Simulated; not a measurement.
# Deformation potentials of LiCN (Pnma) by GW, part 4 of 5

Aim: how the gap of LiCN (Pnma) follows strain, by a semilocal functional, a hybrid and G0W0.

A semilocal functional, HSE06 and G0W0, plane waves, PAW. Known limits of the many-body steps: not at the basis limit; coarse k mesh.

So far. Step 16 (Uniaxial along z +3.0 %: PBE): The gap is direct, at Γ. Step 17 (Uniaxial along z +3.0 %: G0W0): The gap on the mesh goes from 5.67 eV to 9.63 eV, a correction of +3.96 eV. Between the two edge states, bare exchange in place of the xc potential would open the gap by 9.72 eV, and correlation takes back 5.75 eV.

**18. Uniaxial along z +3.0 %: HSE06**

This step: DFT, HSE06, plane waves, PAW; PAW set soft_1.

Contents of input.yaml:

```yaml
crystal:
  lattice:
    - [8.73, 0.0, 0.0]
    - [0.0, 3.73, 0.0]
    - [0.0, 0.0, 6.7156]
  atoms:
    - { symbol: Li, position: [0.3767510187, 0.25, 0.4667009321] }
    - { symbol: Li, position: [0.6232489813, 0.75, 0.5332990679] }
    - { symbol: Li, position: [0.1232489813, 0.75, 0.9667009321] }
    - { symbol: Li, position: [0.8767510187, 0.25, 0.0332990679] }
    - { symbol: C, position: [0.2002356635, 0.25, 0.2492693642] }
    - { symbol: C, position: [0.7997643365, 0.75, 0.7507306358] }
    - { symbol: C, position: [0.2997643365, 0.75, 0.7492693642] }
    - { symbol: C, position: [0.7002356635, 0.25, 0.2507306358] }
    - { symbol: "N", position: [0.1011445653, 0.25, 0.1307499005] }
    - { symbol: "N", position: [0.8988554347, 0.75, 0.8692500995] }
    - { symbol: "N", position: [0.3988554347, 0.75, 0.6307499005] }
    - { symbol: "N", position: [0.6011445653, 0.25, 0.3692500995] }
kpoints:
  mp_grid: { grid: [2, 4, 2] }
  band_path:
    path:
      - [0.0, 0.0, 0.0]
      - [0.5, 0.0, 0.0]
      - [0.5, 0.5, 0.0]
      - [0.0, 0.5, 0.0]
      - [0.0, 0.0, 0.5]
      - [0.5, 0.0, 0.5]
      - [0.5, 0.5, 0.5]
      - [0.0, 0.5, 0.5]
    npoints: 1
hamiltonian:
  xc: hse06
  pseudopotentials: { kind: paw, paw: { folder: soft_1 } }
scf:
  occupations: { method: fixed }
  n_extra_bands: 8
output:
  eigenvalues: true
  write_density: true
  write_potential: true
  elf: true
  volumetric_format: npy
```

The run is started by

```console
$ dft run input.yaml --threads 2 --pin off --max-ram 92160MiB --backend cuda --events-out ev --progress --plain --runs-dir out --devices 1 --max-vram 13GiB
```

Numbers of over 12 decimals in the logs are rounded to 6 here.

What it wrote:

```text
[...]
GPUs: using 1 of 1 available (devices: 1).
[...]
GPU FFT provider: cuFFT
GPU libraries: cuBLAS 13.8.2, cuFFT 12.4.0, cuSOLVER 12.3.4
Crystal: 12 atoms, lattice volume = 218.679 Å³
Basis set: ecut = 420 eV, 4275 PW (Γ)
Bands: 32, of which v1, the nominal top of the filled ones, is band 24 counted from 1 (23 counted from 0)
Symmetry: 8 space group operations
[...]
k-points: 12 of 16
[...]
Fermi energy:    -3.966678 eV
[...]
--- Band table (eV; the first three rows and the last of 12) ---
  k-point 0: bands = [... 20 lower, -4.6064, -4.3027, -4.1737, -3.9667, 3.3807, 4.3444, 4.6142, 5.0037, ... 4 higher]
  k-point 1: bands = [... 20 lower, -4.3402, -4.3402, -4.1517, -4.1517, 4.0330, 4.0330, 4.7040, 4.7040, ... 4 higher]
  k-point 2: bands = [... 20 lower, -4.4389, -4.1909, -4.1339, -4.0135, 3.7327, 3.8837, 4.2090, 4.5186, ... 4 higher]
  k-point 11: bands = [... 20 lower, -4.1514, -4.1514, -4.1514, -4.1514, 3.8997, 3.8997, 3.8997, 3.8997, ... 4 higher]
[key lines of the parts left out:]
Free energy (F): -3361.436535 eV
```

Elapsed: 30 s, on 1 × NVIDIA H100 80GB HBM3 (shared by 6 runs) with 2 threads of AMD EPYC 7R13 (Zen 3), shared host; peak memory 1.3 GiB.

Numbers from this step:

```yaml
gap: 7.347 eV
valence_top_at: Γ
conduction_bottom_at: Γ
least_direct_gap: 7.347 eV
```

The gap stands +1.68 eV against PBE.

**19. Biaxial in xy +2.0 %: relaxing the ions**

This step: DFT, PBE, plane waves, PAW; PAW set soft_1.

The cell differs from the one that the last finished run ended in (a 8.730 → 8.905 Å, b 3.730 → 3.805 Å, c 6.716 → 6.520 Å).

Contents of input.yaml:

```yaml
crystal:
  lattice:
    - [8.9046, 0.0, 0.0]
    - [0.0, 3.8046, 0.0]
    - [0.0, 0.0, 6.52]
  atoms:
    - { symbol: Li, position: [0.3762844264, 0.25, 0.4764143409] }
    - { symbol: Li, position: [0.6237155736, 0.75, 0.5235856591] }
    - { symbol: Li, position: [0.1237155736, 0.75, 0.9764143409] }
    - { symbol: Li, position: [0.8762844264, 0.25, 0.0235856591] }
    - { symbol: C, position: [0.1940696369, 0.25, 0.2628939568] }
    - { symbol: C, position: [0.8059303631, 0.75, 0.7371060432] }
    - { symbol: C, position: [0.3059303631, 0.75, 0.7628939568] }
    - { symbol: C, position: [0.6940696369, 0.25, 0.2371060432] }
    - { symbol: "N", position: [0.0940850567, 0.25, 0.1422229308] }
    - { symbol: "N", position: [0.9059149433, 0.75, 0.8577770692] }
    - { symbol: "N", position: [0.4059149433, 0.75, 0.6422229308] }
    - { symbol: "N", position: [0.5940850567, 0.25, 0.3577770692] }
kpoints:
  mp_grid: { grid: [2, 6, 4] }
hamiltonian:
  xc: pbe
  pseudopotentials: { kind: paw, paw: { folder: soft_1 } }
scf:
  occupations: { method: fermi_dirac, width: 0.02 }
relax:
  f_tol: 0.01
```

What it wrote:

```text
GPUs: using 1 of 1 available (devices: 1).
[...]
GPU FFT provider: cuFFT
GPU libraries: cuBLAS 13.8.2, cuFFT 12.4.0, cuSOLVER 12.3.4
Crystal: 12 atoms, lattice volume = 220.887 Å³
Basis set: ecut = 420 eV, 4353 PW (Γ), exchange–correlation on 120×54×90 points (8 copies of the dense FFT grid, shifted against one another)
Bands: 36, of which v1, the nominal top of the filled ones, is band 24 counted from 1 (23 counted from 0)
[...]
- { symbol: Li, position: [0.879001, 0.250000, 0.033889] }
    - { symbol: C, position: [0.200170, 0.250000, 0.248979] }
    - { symbol: C, position: [0.799830, 0.750000, 0.751021] }
    - { symbol: C, position: [0.299830, 0.750000, 0.748979] }
    - { symbol: C, position: [0.700170, 0.250000, 0.251021] }
    - { symbol: N, position: [0.099185, 0.250000, 0.132799] }
    - { symbol: N, position: [0.900815, 0.750000, 0.867201] }
    - { symbol: N, position: [0.400815, 0.750000, 0.632799] }
    - { symbol: N, position: [0.599185, 0.250000, 0.367201] }
[key lines of the parts left out:]
SCF converged after 5 iterations
Free energy (F): -3361.736408 eV
Fermi energy:    0.012875 eV
```

The job ended after 14 s (1 × NVIDIA H100 80GB HBM3 (shared by 6 runs) with 2 threads; peak memory 0.96 GiB).

Relaxation path:

| step | energy less that of the first step (eV) | largest force component (eV/Å) |
| --- | --- | --- |
| 1 | 0.0000 | 0.9062 |
| 2 | -0.0335 | 0.0642 |
| 3 | -0.0366 | 0.0409 |
| 4 | -0.0392 | 0.0239 |
| 5 | -0.0393 | 0.0127 |
| 6 | -0.0394 | 0.0044 |

The run keeps the 8 symmetry operations that it works with, so distortions that break them were not tested.

The atoms that moved most (Å):

| atom | dx | dy | dz | length |
| --- | --- | --- | --- | --- |
| C8 | 0.054 | 0.000 | 0.091 | 0.106 |
| C7 | -0.054 | 0.000 | -0.091 | 0.106 |
| C5 | 0.054 | 0.000 | -0.091 | 0.106 |
| C6 | -0.054 | 0.000 | 0.091 | 0.106 |
| N9 | 0.045 | 0.000 | -0.061 | 0.076 |
| N11 | -0.045 | 0.000 | -0.061 | 0.076 |
| N10 | -0.045 | 0.000 | 0.061 | 0.076 |
| N12 | 0.045 | 0.000 | 0.061 | 0.076 |

**20. Biaxial in xy +2.0 %: PBE**

Contents of input.yaml:

```yaml
crystal:
  lattice:
    - [8.9046, 0.0, 0.0]
    - [0.0, 3.8046, 0.0]
    - [0.0, 0.0, 6.52]
  atoms:
    - { symbol: Li, position: [0.379001168, 0.25, 0.4661108654] }
    - { symbol: Li, position: [0.620998832, 0.75, 0.5338891346] }
    - { symbol: Li, position: [0.120998832, 0.75, 0.9661108654] }
    - { symbol: Li, position: [0.879001168, 0.25, 0.0338891346] }
    - { symbol: C, position: [0.2001704487, 0.25, 0.2489786993] }
    - { symbol: C, position: [0.7998295513, 0.75, 0.7510213007] }
    - { symbol: C, position: [0.2998295513, 0.75, 0.7489786993] }
    - { symbol: C, position: [0.7001704487, 0.25, 0.2510213007] }
    - { symbol: "N", position: [0.0991853242, 0.25, 0.132798793] }
    - { symbol: "N", position: [0.9008146758, 0.75, 0.867201207] }
    - { symbol: "N", position: [0.4008146758, 0.75, 0.632798793] }
    - { symbol: "N", position: [0.5991853242, 0.25, 0.367201207] }
kpoints:
  mp_grid: { grid: [4, 6, 4] }
  band_path:
    path:
      - [0.0, 0.0, 0.0]
      - [0.5, 0.0, 0.0]
      - [0.5, 0.5, 0.0]
      - [0.0, 0.5, 0.0]
      - [0.0, 0.0, 0.5]
      - [0.5, 0.0, 0.5]
      - [0.5, 0.5, 0.5]
      - [0.0, 0.5, 0.5]
    npoints: 1
hamiltonian:
  xc: pbe
  pseudopotentials: { kind: paw, paw: { folder: soft_1 } }
scf:
  occupations: { method: fermi_dirac, width: 0.02 }
  n_extra_bands: 8
output:
  eigenvalues: true
  forces: true
  stress: true
  write_density: true
  write_potential: true
  elf: true
  volumetric_format: npy
```

What it wrote:

```text
[...]
GPUs: using 1 of 1 available (devices: 1).
[...]
GPU FFT provider: cuFFT
GPU libraries: cuBLAS 13.8.2, cuFFT 12.4.0, cuSOLVER 12.3.4
Crystal: 12 atoms, lattice volume = 220.887 Å³
Basis set: ecut = 420 eV, 4353 PW (Γ), exchange–correlation on 120×54×90 points (8 copies of the dense FFT grid, shifted against one another)
[...]
k-point 0: bands = [... 20 lower, -3.6040, -3.0792, -3.0530, -2.7791, 2.7887, 3.7565, 3.7745, 4.3413, ... 4 higher]
  k-point 1: bands = [... 20 lower, -3.4656, -3.0717, -3.0340, -2.8506, 2.9554, 3.8512, 3.8637, 4.0098, ... 4 higher]
  k-point 2: bands = [... 20 lower, -3.1809, -3.1809, -2.9751, -2.9751, 3.4199, 3.4199, 4.0590, 4.0590, ... 4 higher]
  k-point 35: bands = [... 20 lower, -2.9929, -2.9929, -2.9929, -2.9929, 3.3151, 3.3151, 3.3151, 3.3151, ... 4 higher]
[key lines of the parts left out:]
SCF converged after 9 iterations
Free energy (F): -3361.736411 eV
Fermi energy:    0.018456 eV
P = ⅓ Tr σ = -0.2402 GPa (-2.402 kbar)
```

It took 11 s on 1 × NVIDIA H100 80GB HBM3 (shared by 6 runs) with 2 threads; peak memory 1 GiB; 7.3 s of CPU time.

This step gave:

| Property | Result |
| --- | --- |
| pressure | -0.2402 GPa |
| gap | 5.568 eV |
| valence top at | Γ |
| conduction bottom at | Γ |
| least direct gap | 5.568 eV |

The gap is direct, at Γ.

**21. Biaxial in xy +2.0 %: G0W0**

This step: G0W0 on PBE, plane waves, PAW; PAW set soft_1.

input.yaml, the sections that differ from step 20:

```yaml
kpoints:
  mp_grid: { grid: [2, 4, 2] }
scf:
  occupations: { method: fixed }
gw:
  n_empty_bands: 798
  ecut_chi: 140
  qp_bands: [v4, c4]
  qp_kpoints: band_edges
  screening: { model: contour_deformation }
# crystal, hamiltonian: as in step 20
# output: removed
```

What it wrote:

```text
GPUs: using 1 of 1 available (devices: 1).
[...]
GPU FFT provider: cuFFT
GPU libraries: cuBLAS 13.8.2, cuFFT 12.4.0, cuSOLVER 12.3.4
Crystal: 12 atoms, lattice volume = 220.887 Å³
Basis set: ecut = 420 eV, 4353 PW (Γ)
Bands: 36, of which v1, the nominal top of the filled ones, is band 24 counted from 1 (23 counted from 0)
Symmetry: 8 space group operations
[...]
k-points: 12 of 16
[...]
0    28      4.3413    -7.3268    -3.7418   -13.3935  0.8178     6.7269     6.6663  root
[...]
11    25      3.3151    -6.9348    -3.2169   -12.1527  0.8326     5.3509     5.3160  root
    11    26      3.3151    -6.9348    -3.2169   -12.1527  0.8326     5.3509     5.3160  root
    11    27      3.3151    -6.9348    -3.2169   -12.1527  0.8326     5.3509     5.3160  root
    11    28      3.3151    -6.9348    -3.2169   -12.1527  0.8326     5.3509     5.3160  root
[key lines of the parts left out:]
SCF converged after 9 iterations
Free energy (F): -3361.736653 eV
Fermi energy:    -2.779103 eV
```

The job ended after 38 s (1 × NVIDIA H100 80GB HBM3 (shared by 6 runs) with 2 threads; peak memory 2.9 GiB).

This step gave:

* bands summed: 822
* RPA ε∞ on this mesh (eigenvalues): 1.764, 1.857, 1.921
* plane waves in the screening matrix: 847
* G0W0 gap on the mesh: 9.517 eV
* k of the valence top: 0, 0, 0
* k of the conduction bottom: 0, 0, 0
* starting gap on the mesh: 5.568 eV
* least direct G0W0 gap on the computed points: 9.517 eV

The gap on the mesh goes from 5.57 eV to 9.52 eV, a correction of +3.95 eV. Between the two edge states, bare exchange in place of the xc potential would open the gap by 9.66 eV, and correlation takes back 5.71 eV.

**22. Biaxial in xy +2.0 %: HSE06**

This step: DFT, HSE06, plane waves, PAW; PAW set soft_1.

Changes to input.yaml since step 21:

```diff
@@ -20,4 +20,15 @@
   mp_grid: { grid: [2, 4, 2] }
+  band_path:
+    path:
+      - [0.0, 0.0, 0.0]
+      - [0.5, 0.0, 0.0]
+      - [0.5, 0.5, 0.0]
+      - [0.0, 0.5, 0.0]
+      - [0.0, 0.0, 0.5]
+      - [0.5, 0.0, 0.5]
+      - [0.5, 0.5, 0.5]
+      - [0.0, 0.5, 0.5]
+    npoints: 1
 hamiltonian:
-  xc: pbe
+  xc: hse06
   pseudopotentials: { kind: paw, paw: { folder: soft_1 } }
@@ -25,7 +36,4 @@
   occupations: { method: fixed }
-gw:
-  n_empty_bands: 798
-  ecut_chi: 140
-  qp_bands: [v4, c4]
-  qp_kpoints: band_edges
-  screening: { model: contour_deformation }
+  n_extra_bands: 8
+output:
+  eigenvalues: true
```

What it wrote:

```text
[...]
GPUs: using 1 of 1 available (devices: 1).
[...]
GPU FFT provider: cuFFT
GPU libraries: cuBLAS 13.8.2, cuFFT 12.4.0, cuSOLVER 12.3.4
Crystal: 12 atoms, lattice volume = 220.887 Å³
Basis set: ecut = 420 eV, 4353 PW (Γ)
Bands: 32, of which v1, the nominal top of the filled ones, is band 24 counted from 1 (23 counted from 0)
Symmetry: 8 space group operations
[...]
k-points: 12 of 16
[...]
Fermi energy:    -3.959751 eV
[...]
--- Band table (eV; the first three rows and the last of 12) ---
  k-point 0: bands = [... 20 lower, -4.6379, -4.2937, -4.2201, -3.9598, 3.2743, 4.2905, 4.5254, 5.1206, ... 4 higher]
  k-point 1: bands = [... 20 lower, -4.3302, -4.3302, -4.1644, -4.1644, 3.9954, 3.9954, 4.7322, 4.7322, ... 4 higher]
  k-point 2: bands = [... 20 lower, -4.4620, -4.2206, -4.1890, -4.0190, 3.6283, 3.8470, 4.1152, 4.5467, ... 4 higher]
  k-point 11: bands = [... 20 lower, -4.1965, -4.1965, -4.1965, -4.1965, 3.9132, 3.9132, 3.9132, 3.9132, ... 4 higher]
[key lines of the parts left out:]
Free energy (F): -3361.419776 eV
```

Wall time 30 s (1 × NVIDIA H100 80GB HBM3 (shared by 6 runs) with 2 threads); peak memory 1.3 GiB; 33 s of CPU time.

Numbers from this step:

| Item | Value |
| --- | --- |
| gap | 7.234 eV |
| valence top at | Γ |
| conduction bottom at | Γ |
| least direct gap | 7.234 eV |

The gap stands +1.67 eV against PBE.

**23. Uniaxial along x +0.5 %: relaxing the ions**

This step: DFT, PBE, plane waves, PAW; PAW set soft_1.

The cell differs from the one that the last finished run ended in (a 8.905 → 8.774 Å, b 3.805 → 3.730 Å).

Contents of input.yaml:

```yaml
crystal:
  lattice:
    - [8.77365, 0.0, 0.0]
    - [0.0, 3.73, 0.0]
    - [0.0, 0.0, 6.52]
  atoms:
    - { symbol: Li, position: [0.3762844264, 0.25, 0.4764143409] }
    - { symbol: Li, position: [0.6237155736, 0.75, 0.5235856591] }
    - { symbol: Li, position: [0.1237155736, 0.75, 0.9764143409] }
    - { symbol: Li, position: [0.8762844264, 0.25, 0.0235856591] }
    - { symbol: C, position: [0.1940696369, 0.25, 0.2628939568] }
    - { symbol: C, position: [0.8059303631, 0.75, 0.7371060432] }
    - { symbol: C, position: [0.3059303631, 0.75, 0.7628939568] }
    - { symbol: C, position: [0.6940696369, 0.25, 0.2371060432] }
    - { symbol: "N", position: [0.0940850567, 0.25, 0.1422229308] }
    - { symbol: "N", position: [0.9059149433, 0.75, 0.8577770692] }
    - { symbol: "N", position: [0.4059149433, 0.75, 0.6422229308] }
    - { symbol: "N", position: [0.5940850567, 0.25, 0.3577770692] }
kpoints:
  mp_grid: { grid: [2, 6, 4] }
hamiltonian:
  xc: pbe
  pseudopotentials: { kind: paw, paw: { folder: soft_1 } }
scf:
  occupations: { method: fermi_dirac, width: 0.02 }
relax:
  f_tol: 0.01
```

What it wrote:

```text
GPUs: using 1 of 1 available (devices: 1).
[...]
GPU FFT provider: cuFFT
GPU libraries: cuBLAS 13.8.2, cuFFT 12.4.0, cuSOLVER 12.3.4
Crystal: 12 atoms, lattice volume = 213.372 Å³
Basis set: ecut = 420 eV, 4153 PW (Γ), exchange–correlation on 120×50×90 points (8 copies of the dense FFT grid, shifted against one another)
Bands: 36, of which v1, the nominal top of the filled ones, is band 24 counted from 1 (23 counted from 0)
[...]
- { symbol: Li, position: [0.876700, 0.25, 0.025708] }
    - { symbol: C, position: [0.194997, 0.25, 0.260687] }
    - { symbol: C, position: [0.805003, 0.75, 0.739313] }
    - { symbol: C, position: [0.305003, 0.75, 0.760687] }
    - { symbol: C, position: [0.694997, 0.25, 0.239313] }
    - { symbol: N, position: [0.094615, 0.25, 0.141358] }
    - { symbol: N, position: [0.905385, 0.75, 0.858642] }
    - { symbol: N, position: [0.405385, 0.75, 0.641358] }
    - { symbol: N, position: [0.594615, 0.25, 0.358642] }
[key lines of the parts left out:]
SCF converged after 6 iterations
Free energy (F): -3361.740119 eV
Fermi energy:    0.119595 eV
```

It took 11 s on 1 × NVIDIA H100 80GB HBM3 (shared by 6 runs) with 2 threads; peak memory 0.96 GiB.

Relaxation path:

| step | energy less that of the first step (eV) | largest force component (eV/Å) |
| --- | --- | --- |
| 1 | 0.0000 | 0.2314 |
| 2 | -0.0021 | 0.0155 |
| 3 | -0.0023 | 0.0102 |
| 4 | -0.0024 | 0.0052 |

Forces are held to the 8 operations that the run works with; a distortion that breaks them can't arise in this run.

The atoms that moved most (Å):

| atom | dx | dy | dz | length |
| --- | --- | --- | --- | --- |
| C5 | 0.008 | 0.000 | -0.014 | 0.017 |
| C8 | 0.008 | 0.000 | 0.014 | 0.017 |
| C7 | -0.008 | 0.000 | -0.014 | 0.017 |
| C6 | -0.008 | 0.000 | 0.014 | 0.017 |
| Li2 | -0.004 | 0.000 | 0.014 | 0.014 |
| Li4 | 0.004 | 0.000 | 0.014 | 0.014 |
| Li1 | 0.004 | 0.000 | -0.014 | 0.014 |
| Li3 | -0.004 | 0.000 | -0.014 | 0.014 |

**24. Uniaxial along x +0.5 %: PBE**

Contents of input.yaml:

```yaml
crystal:
  lattice:
    - [8.77365, 0.0, 0.0]
    - [0.0, 3.73, 0.0]
    - [0.0, 0.0, 6.52]
  atoms:
    - { symbol: Li, position: [0.3766997263, 0.25, 0.4742916246] }
    - { symbol: Li, position: [0.6233002737, 0.75, 0.5257083754] }
    - { symbol: Li, position: [0.1233002737, 0.75, 0.9742916246] }
    - { symbol: Li, position: [0.8766997263, 0.25, 0.0257083754] }
    - { symbol: C, position: [0.1949967667, 0.25, 0.2606867226] }
    - { symbol: C, position: [0.8050032333, 0.75, 0.7393132774] }
    - { symbol: C, position: [0.3050032333, 0.75, 0.7606867226] }
    - { symbol: C, position: [0.6949967667, 0.25, 0.2393132774] }
    - { symbol: "N", position: [0.0946153396, 0.25, 0.1413580789] }
    - { symbol: "N", position: [0.9053846604, 0.75, 0.8586419211] }
    - { symbol: "N", position: [0.4053846604, 0.75, 0.6413580789] }
    - { symbol: "N", position: [0.5946153396, 0.25, 0.3586419211] }
kpoints:
  mp_grid: { grid: [4, 6, 4] }
  band_path:
    path:
      - [0.0, 0.0, 0.0]
      - [0.5, 0.0, 0.0]
      - [0.5, 0.5, 0.0]
      - [0.0, 0.5, 0.0]
      - [0.0, 0.0, 0.5]
      - [0.5, 0.0, 0.5]
      - [0.5, 0.5, 0.5]
      - [0.0, 0.5, 0.5]
    npoints: 1
hamiltonian:
  xc: pbe
  pseudopotentials: { kind: paw, paw: { folder: soft_1 } }
scf:
  occupations: { method: fermi_dirac, width: 0.02 }
  n_extra_bands: 8
output:
  eigenvalues: true
  forces: true
  stress: true
```

What it wrote:

```text
[...]
GPUs: using 1 of 1 available (devices: 1).
[...]
GPU FFT provider: cuFFT
GPU libraries: cuBLAS 13.8.2, cuFFT 12.4.0, cuSOLVER 12.3.4
Crystal: 12 atoms, lattice volume = 213.372 Å³
Basis set: ecut = 420 eV, 4153 PW (Γ), exchange–correlation on 120×50×90 points (8 copies of the dense FFT grid, shifted against one another)
[...]
k-point 0: bands = [... 20 lower, -3.4824, -2.9595, -2.8819, -2.6803, 2.8894, 3.9498, 3.9920, 4.4598, ... 4 higher]
  k-point 1: bands = [... 20 lower, -3.3448, -2.9481, -2.8807, -2.7494, 3.0682, 4.0554, 4.0689, 4.1473, ... 4 higher]
  k-point 2: bands = [... 20 lower, -3.0619, -3.0619, -2.8519, -2.8519, 3.5559, 3.5559, 4.2768, 4.2768, ... 4 higher]
  k-point 35: bands = [... 20 lower, -2.8359, -2.8359, -2.8359, -2.8359, 3.4004, 3.4004, 3.4004, 3.4004, ... 4 higher]
[key lines of the parts left out:]
SCF converged after 9 iterations
Free energy (F): -3361.739973 eV
Fermi energy:    0.125666 eV
P = ⅓ Tr σ = 0.2130 GPa (2.130 kbar)
```

Elapsed: 8.8 s, on 1 × NVIDIA H100 80GB HBM3 (shared by 6 runs) with 2 threads; peak memory 0.94 GiB; 9.1 s of CPU time.

Numbers from this step:

* pressure: 0.2130 GPa
* gap: 5.570 eV
* valence top at: Γ
* conduction bottom at: Γ
* least direct gap: 5.570 eV

The gap is direct, at Γ.

[end of part 4 of 5]

[Paths, hosts, dates, memory and timing lines, banners, echoed tables and standing remarks are left out of the program output.]

[Logs are printed without paths, hosts, clocks, repeated set-up lines and the standing remarks that a program may print on its own settings, such as how far it seeks lower states.]

[Runs of the session that timed out or met a known fault of the program may be left out.]

[Cells called generated may have been cut or substituted from an entry of the Crystallography Open Database or the Materials Project.]

[Hosts, paths, dates, database ids (printed as entryN), source tags and the programs' standing remarks are cut or masked in the printed files.]
